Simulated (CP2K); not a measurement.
# Near-edge X-ray absorption of 4-acetylpyridine by TDDFT, part 2 of 3

Where do the core excitations of 4-acetylpyridine lie (C K edge), and which settings decide that?

CP2K 2026.2; core excitations of 4-acetylpyridine by linear-response TDDFT with core-valence separation.

So far. Step 2 (Relaxing the start structure): The optimisation converged. Bond lengths (Å): C1–C2 1.513, C2–O3 1.230, C2–C4 1.505, C4–C5 1.402, C4–C9 1.401, C5–C6 1.394, C6–N7 1.348, N7–C8 1.343, C8–C9 1.397, C–H 1.089 to 1.100.

### Step 4. GW2X correction, C K edge

Level of this step: core excitations by linear-response TDDFT with core-valence separation, all-electron GAPW, PBEh(45%), GW2X correction of the core level (CP2K).

Changed: GW2X switched on. The orbitals of the earlier run with this functional and basis are copied in, so most of the SCF is skipped.

Contents of run.inp:

```
&GLOBAL
  PROJECT mol
  RUN_TYPE ENERGY
  PRINT_LEVEL LOW
  PREFERRED_DIAG_LIBRARY SCALAPACK
&END GLOBAL
&FORCE_EVAL
  &DFT
    BASIS_SET_FILE_NAME EMSL_BASIS_SETS
    POTENTIAL_FILE_NAME POTENTIAL
    AUTO_BASIS RI_XAS MEDIUM
    CHARGE 0
    &MGRID
      CUTOFF 300
      REL_CUTOFF 50
      NGRIDS 5
    &END MGRID
    &QS
      METHOD GAPW
    &END QS
    &POISSON
      PERIODIC NONE
      PSOLVER WAVELET
    &END POISSON
    &SCF
      SCF_GUESS RESTART
      EPS_SCF 1.0E-07
      MAX_SCF 60
    &END SCF
    &XC
      &XC_FUNCTIONAL
        &HYB_GGA_XC_PBEH
          _BETA 0.45
        &END HYB_GGA_XC_PBEH
      &END XC_FUNCTIONAL
      &HF
        FRACTION 0.45
        &MEMORY
          MAX_MEMORY 4800
        &END MEMORY
      &END HF
    &END XC
    &XAS_TDP
      &DONOR_STATES
        DEFINE_EXCITED BY_INDEX
        ATOM_LIST 1 2 4 5 6
        STATE_TYPES 1s 1s 1s 1s 1s
        N_SEARCH 9
        LOCALIZE
      &END DONOR_STATES
      TAMM_DANCOFF T
      N_EXCITED 30
      GRID C 150 200
      &KERNEL
        RI_REGION 3
        &XC_FUNCTIONAL
          &HYB_GGA_XC_PBEH
            _BETA 0.45
          &END HYB_GGA_XC_PBEH
        &END XC_FUNCTIONAL
        &EXACT_EXCHANGE
          FRACTION 0.45
        &END EXACT_EXCHANGE
      &END KERNEL
      &GW2X
      &END GW2X
    &END XAS_TDP
    &LOCALIZE
    &END LOCALIZE
  &END DFT
  &SUBSYS
    &CELL
      ABC 15 15 15
      PERIODIC NONE
    &END CELL
    &TOPOLOGY
      &CENTER_COORDINATES
      &END CENTER_COORDINATES
    &END TOPOLOGY
    &COORD
      C    -2.362884    0.668861   -0.580702
      C    -1.544379   -0.464413   -0.002506
      O    -2.073199   -1.509327    0.372590
      C    -0.053725   -0.288246    0.107097
      C     0.721953   -1.328517    0.636960
      C     2.100336   -1.151812    0.747515
      N     2.744808   -0.028820    0.373732
      C     1.993599    0.959289   -0.138998
      C     0.606845    0.881011   -0.292719
      H    -3.417725    0.380154   -0.594159
      H    -2.033157    0.908415   -1.602231
      H    -2.240142    1.583250    0.018339
      H     0.235429   -2.250463    0.952945
      H     2.727193   -1.946811    1.158602
      H     2.530579    1.862024   -0.440517
      H     0.064467    1.725404   -0.715947
    &END COORD
    &KIND C
      BASIS_SET aug-cc-pVDZ
      POTENTIAL ALL
    &END KIND
    &KIND O
      BASIS_SET aug-cc-pVDZ
      POTENTIAL ALL
    &END KIND
    &KIND N
      BASIS_SET aug-cc-pVDZ
      POTENTIAL ALL
    &END KIND
    &KIND H
      BASIS_SET aug-cc-pVDZ
      POTENTIAL ALL
    &END KIND
  &END SUBSYS
&END FORCE_EVAL
```

The run is started by

```
$ OMP_NUM_THREADS=2 cp2k.psmp -i run.inp -o run.out
```

Numbers of over 12 decimals in the logs are rounded to 6 here.

The program printed:

```text
 [... SCF ...]
 Total energy:                                              -400.541615
 [...]
  # Start of calculations for donor state of type 1s for atom   4 of kind C
    The following localized MO(s) have been associated with the donor state(s)
    based on the overlap with the components of a minimal STO basis:
                                             Spin   MO index     overlap(sum)
                                                1          6          0.97382
    The next best overlap for spin 1 is 0.00000 for MO with index    1
    Mulliken population analysis retricted to the associated MO(s) yields:
                                                  Spin  MO index     charge
                                                     1         6      0.972
    - GW2X correction for donor MO with spin  1 and MO index    6:
                             iteration                convergence (eV)
                                     1                       11.370003
                                     2                        2.133550
                                     3                        0.029287
                                     4                        0.000005
      Final GW2X shift for this donor MO (eV):   5.573052
    Calculations done:
    First singlet XAS excitation energy (eV):                286.512144
    Ionization potentials for XPS (GW2X):                    292.679010
  # Start of calculations for donor state of type 1s for atom   5 of kind C
    The following localized MO(s) have been associated with the donor state(s)
    based on the overlap with the components of a minimal STO basis:
                                             Spin   MO index     overlap(sum)
                                                1          8          0.97121
    The next best overlap for spin 1 is 0.00000 for MO with index    1
    Mulliken population analysis retricted to the associated MO(s) yields:
                                                  Spin  MO index     charge
                                                     1         8      0.969
    - GW2X correction for donor MO with spin  1 and MO index    8:
                             iteration                convergence (eV)
[...]
Final GW2X shift for this donor MO (eV):   5.848902
    Calculations done:
    First singlet XAS excitation energy (eV):                286.624476
    Ionization potentials for XPS (GW2X):                    292.477684
  # Computing the RI 3-center Exchange integrals for batch    2(/   3) of 1 atoms of kind: C
  # Start of calculations for donor state of type 1s for atom   6 of kind C
    The following localized MO(s) have been associated with the donor state(s)
    based on the overlap with the components of a minimal STO basis:
                                             Spin   MO index     overlap(sum)
[...]
The next best overlap for spin 1 is 0.00000 for MO with index    1
    Mulliken population analysis retricted to the associated MO(s) yields:
                                                  Spin  MO index     charge
[...]
- GW2X correction for donor MO with spin  1 and MO index    5:
                             iteration                convergence (eV)
[...]
Final GW2X shift for this donor MO (eV):   5.833449
    Calculations done:
    First singlet XAS excitation energy (eV):                287.463419
    Ionization potentials for XPS (GW2X):                    293.142966
  # Computing the RI 3-center Exchange integrals for batch    3(/   3) of 2 atoms of kind: C
  # Start of calculations for donor state of type 1s for atom   1 of kind C
    The following localized MO(s) have been associated with the donor state(s)
    based on the overlap with the components of a minimal STO basis:
                                             Spin   MO index     overlap(sum)
[...]
The next best overlap for spin 1 is 0.00000 for MO with index    1
    Mulliken population analysis retricted to the associated MO(s) yields:
                                                  Spin  MO index     charge
[...]
- GW2X correction for donor MO with spin  1 and MO index    9:
                             iteration                convergence (eV)
[...]
Final GW2X shift for this donor MO (eV):   6.403370
    Calculations done:
    First singlet XAS excitation energy (eV):                288.489869
    Ionization potentials for XPS (GW2X):                    292.782117
  # Start of calculations for donor state of type 1s for atom   2 of kind C
    The following localized MO(s) have been associated with the donor state(s)
    based on the overlap with the components of a minimal STO basis:
                                             Spin   MO index     overlap(sum)
                                                1          3          0.99027
    The next best overlap for spin 1 is 0.00000 for MO with index    1
    Mulliken population analysis retricted to the associated MO(s) yields:
                                                  Spin  MO index     charge
                                                     1         3      0.990
    - GW2X correction for donor MO with spin  1 and MO index    3:
                             iteration                convergence (eV)
[...]
3                        0.011862
                                     4                        0.000001
      Final GW2X shift for this donor MO (eV):   6.361398
    Calculations done:
    First singlet XAS excitation energy (eV):                288.085346
    Ionization potentials for XPS (GW2X):                    295.382539
  !===========================================================================!
  !     End of TDDFPT driven X-rays absorption spectroscopy calculations      !
  !===========================================================================!
 ENERGY| Total FORCE_EVAL ( QS ) energy [hartree]           -398.489188
```

It took 87 s on 2 threads of Arm Neoverse V1, shared host; peak memory 4.6 GiB.

The closing ENERGY line (-398.489 Ha) differs from the SCF total energy (-400.542 Ha); it is printed after the GW2X step and isn't used here.

Against PBEh(45%) in aug-cc-pVDZ, the leading lines move by +6.40 eV (C1, to 290.81), +6.36 eV (C2, to 288.08), +5.57 eV (C4, to 286.51), +5.84 eV (C5, to 286.62) and +5.83 eV (C6, to 287.46).

```tsv
atom	GW2X shift (eV)	core ionisation energy (eV)	leading line (eV)	term value (eV)
C1	6.40	292.78	290.81	1.97
C2	6.36	295.38	288.08	7.30
C4	5.57	292.68	286.51	6.17
C5	5.85	292.48	286.62	5.86
C6	5.83	293.14	287.46	5.68
```

### Step 5. Another basis, C K edge

Changed: basis from aug-cc-pVDZ to 6-311G**.

Contents of run.inp:

```
&GLOBAL
  PROJECT mol
  RUN_TYPE ENERGY
  PRINT_LEVEL LOW
  PREFERRED_DIAG_LIBRARY SCALAPACK
&END GLOBAL
&FORCE_EVAL
  &DFT
    BASIS_SET_FILE_NAME EMSL_BASIS_SETS
    POTENTIAL_FILE_NAME POTENTIAL
    AUTO_BASIS RI_XAS MEDIUM
    CHARGE 0
    &MGRID
      CUTOFF 300
      REL_CUTOFF 50
      NGRIDS 5
    &END MGRID
    &QS
      METHOD GAPW
    &END QS
    &POISSON
      PERIODIC NONE
      PSOLVER WAVELET
    &END POISSON
    &SCF
      SCF_GUESS ATOMIC
      EPS_SCF 1.0E-07
      MAX_SCF 60
    &END SCF
    &XC
      &XC_FUNCTIONAL
        &HYB_GGA_XC_PBEH
          _BETA 0.45
        &END HYB_GGA_XC_PBEH
      &END XC_FUNCTIONAL
      &HF
        FRACTION 0.45
        &MEMORY
          MAX_MEMORY 4800
        &END MEMORY
      &END HF
    &END XC
    &XAS_TDP
      &DONOR_STATES
        DEFINE_EXCITED BY_INDEX
        ATOM_LIST 1 2 4 5 6
        STATE_TYPES 1s 1s 1s 1s 1s
        N_SEARCH 9
        LOCALIZE
      &END DONOR_STATES
      TAMM_DANCOFF T
      N_EXCITED 30
      GRID C 150 200
      &KERNEL
        RI_REGION 3
        &XC_FUNCTIONAL
          &HYB_GGA_XC_PBEH
            _BETA 0.45
          &END HYB_GGA_XC_PBEH
        &END XC_FUNCTIONAL
        &EXACT_EXCHANGE
          FRACTION 0.45
        &END EXACT_EXCHANGE
      &END KERNEL
    &END XAS_TDP
    &LOCALIZE
    &END LOCALIZE
  &END DFT
  &SUBSYS
    &CELL
      ABC 15 15 15
      PERIODIC NONE
    &END CELL
    &TOPOLOGY
      &CENTER_COORDINATES
      &END CENTER_COORDINATES
    &END TOPOLOGY
    &COORD
      C    -2.362884    0.668861   -0.580702
      C    -1.544379   -0.464413   -0.002506
      O    -2.073199   -1.509327    0.372590
      C    -0.053725   -0.288246    0.107097
      C     0.721953   -1.328517    0.636960
      C     2.100336   -1.151812    0.747515
      N     2.744808   -0.028820    0.373732
      C     1.993599    0.959289   -0.138998
      C     0.606845    0.881011   -0.292719
      H    -3.417725    0.380154   -0.594159
      H    -2.033157    0.908415   -1.602231
      H    -2.240142    1.583250    0.018339
      H     0.235429   -2.250463    0.952945
      H     2.727193   -1.946811    1.158602
      H     2.530579    1.862024   -0.440517
      H     0.064467    1.725404   -0.715947
    &END COORD
    &KIND C
      BASIS_SET 6-311G**
      POTENTIAL ALL
    &END KIND
    &KIND O
      BASIS_SET 6-311G**
      POTENTIAL ALL
    &END KIND
    &KIND N
      BASIS_SET 6-311G**
      POTENTIAL ALL
    &END KIND
    &KIND H
      BASIS_SET 6-311G**
      POTENTIAL ALL
    &END KIND
  &END SUBSYS
&END FORCE_EVAL
```

The program printed:

```text
 [... SCF ...]
 Total energy:                                              -400.578489
 [...]
  # Start of calculations for donor state of type 1s for atom   4 of kind C
    The following localized MO(s) have been associated with the donor state(s)
    based on the overlap with the components of a minimal STO basis:
                                             Spin   MO index     overlap(sum)
                                                1          6          0.99916
[...]
Mulliken population analysis retricted to the associated MO(s) yields:
                                                  Spin  MO index     charge
                                                     1         3      1.000
    Calculations done:
    First singlet XAS excitation energy (eV):                281.486203
  !===========================================================================!
  !     End of TDDFPT driven X-rays absorption spectroscopy calculations      !
  !===========================================================================!
 ENERGY| Total FORCE_EVAL ( QS ) energy [hartree]           -400.578489
```

Run time: 1.7 min. Hardware: 2 threads; peak memory 2.3 GiB.

Against PBEh(45%) in aug-cc-pVDZ, the leading lines move by -0.03 eV (C1, to 284.38), -0.23 eV (C2, to 281.49), -0.19 eV (C4, to 280.75), -0.20 eV (C5, to 280.58) and -0.27 eV (C6, to 281.36); the strength of C1's goes from 0.0136 to 0.0130. The next line of C1 over the strength cut lies 0.30 eV higher, against 0.41.

```tsv
atom	energy (eV)	states	strength, one atom
C1 (bonded to C and 3 H)	284.29	1	0.0127
	284.38	1	0.0130
	284.68	1	0.0067
	285.21	1	0.0366
C2 (bonded to 2 C and O)	281.49	1	0.0638
	286.30	1	0.0126
	289.30	1	0.0150
	289.87	1	0.0148
C4 (bonded to 3 C)	280.75	1	0.0397
	284.32	1	0.0194
	286.29	1	0.0054
	287.40	1	0.0028
C5 (bonded to 2 C and H)	280.58	1	0.0478
	282.37	1	0.0060
	285.42	1	0.0203
	286.71	1	0.0040
C6 (bonded to C, N and H)	281.36	1	0.0539
	282.86	1	0.0045
	285.86	1	0.0246
	285.98	1	0.0028
```

### Step 6. Full TDDFT, C K edge

Changed: the Tamm–Dancoff approximation dropped. The orbitals of the earlier run with this functional and basis are copied in, so most of the SCF is skipped.

Contents of run.inp:

```
&GLOBAL
  PROJECT mol
  RUN_TYPE ENERGY
  PRINT_LEVEL LOW
  PREFERRED_DIAG_LIBRARY SCALAPACK
&END GLOBAL
&FORCE_EVAL
  &DFT
    BASIS_SET_FILE_NAME EMSL_BASIS_SETS
    POTENTIAL_FILE_NAME POTENTIAL
    AUTO_BASIS RI_XAS MEDIUM
    CHARGE 0
    &MGRID
      CUTOFF 300
      REL_CUTOFF 50
      NGRIDS 5
    &END MGRID
    &QS
      METHOD GAPW
    &END QS
    &POISSON
      PERIODIC NONE
      PSOLVER WAVELET
    &END POISSON
    &SCF
      SCF_GUESS RESTART
      EPS_SCF 1.0E-07
      MAX_SCF 60
    &END SCF
    &XC
      &XC_FUNCTIONAL
        &HYB_GGA_XC_PBEH
          _BETA 0.45
        &END HYB_GGA_XC_PBEH
      &END XC_FUNCTIONAL
      &HF
        FRACTION 0.45
        &MEMORY
          MAX_MEMORY 4800
        &END MEMORY
      &END HF
    &END XC
    &XAS_TDP
      &DONOR_STATES
        DEFINE_EXCITED BY_INDEX
        ATOM_LIST 1 2 4 5 6
        STATE_TYPES 1s 1s 1s 1s 1s
        N_SEARCH 9
        LOCALIZE
      &END DONOR_STATES
      TAMM_DANCOFF F
      N_EXCITED 30
      GRID C 150 200
      &KERNEL
        RI_REGION 3
        &XC_FUNCTIONAL
          &HYB_GGA_XC_PBEH
            _BETA 0.45
          &END HYB_GGA_XC_PBEH
        &END XC_FUNCTIONAL
        &EXACT_EXCHANGE
          FRACTION 0.45
        &END EXACT_EXCHANGE
      &END KERNEL
    &END XAS_TDP
    &LOCALIZE
    &END LOCALIZE
  &END DFT
  &SUBSYS
    &CELL
      ABC 15 15 15
      PERIODIC NONE
    &END CELL
    &TOPOLOGY
      &CENTER_COORDINATES
      &END CENTER_COORDINATES
    &END TOPOLOGY
    &COORD
      C    -2.362884    0.668861   -0.580702
      C    -1.544379   -0.464413   -0.002506
      O    -2.073199   -1.509327    0.372590
      C    -0.053725   -0.288246    0.107097
      C     0.721953   -1.328517    0.636960
      C     2.100336   -1.151812    0.747515
      N     2.744808   -0.028820    0.373732
      C     1.993599    0.959289   -0.138998
      C     0.606845    0.881011   -0.292719
      H    -3.417725    0.380154   -0.594159
      H    -2.033157    0.908415   -1.602231
      H    -2.240142    1.583250    0.018339
      H     0.235429   -2.250463    0.952945
      H     2.727193   -1.946811    1.158602
      H     2.530579    1.862024   -0.440517
      H     0.064467    1.725404   -0.715947
    &END COORD
    &KIND C
      BASIS_SET aug-cc-pVDZ
      POTENTIAL ALL
    &END KIND
    &KIND O
      BASIS_SET aug-cc-pVDZ
      POTENTIAL ALL
    &END KIND
    &KIND N
      BASIS_SET aug-cc-pVDZ
      POTENTIAL ALL
    &END KIND
    &KIND H
      BASIS_SET aug-cc-pVDZ
      POTENTIAL ALL
    &END KIND
  &END SUBSYS
&END FORCE_EVAL
```

The program printed:

```text
 [... SCF ...]
 Total energy:                                              -400.541615
 [...]
  # Start of calculations for donor state of type 1s for atom   4 of kind C
    The following localized MO(s) have been associated with the donor state(s)
    based on the overlap with the components of a minimal STO basis:
                                             Spin   MO index     overlap(sum)
                                                1          6          0.97382
[...]
Mulliken population analysis retricted to the associated MO(s) yields:
                                                  Spin  MO index     charge
                                                     1         3      0.990
    Calculations done:
    First singlet XAS excitation energy (eV):                281.722769
  !===========================================================================!
  !     End of TDDFPT driven X-rays absorption spectroscopy calculations      !
  !===========================================================================!
 ENERGY| Total FORCE_EVAL ( QS ) energy [hartree]           -400.541615
```

Elapsed: 81 s, on 2 threads; peak memory 4.2 GiB; 2.5 min of CPU time.

Against PBEh(45%) in aug-cc-pVDZ, the leading lines move by 0.00 eV (C1, to 284.41), 0.00 eV (C2, to 281.72), 0.00 eV (C4, to 280.94), -0.01 eV (C5, to 280.77) and 0.00 eV (C6, to 281.63).

(Part 2 of 3 ends here.)

[Banner, clock and machine lines of the logs are left out without a mark of their own.]

[Logs are printed without paths, hosts, clocks, repeated set-up lines and the standing remarks that a program may print on its own settings, such as how far it seeks lower states.]

[Hosts, paths, dates, database ids (printed as entryN), source tags and the programs' standing remarks are cut or masked in the printed files.]
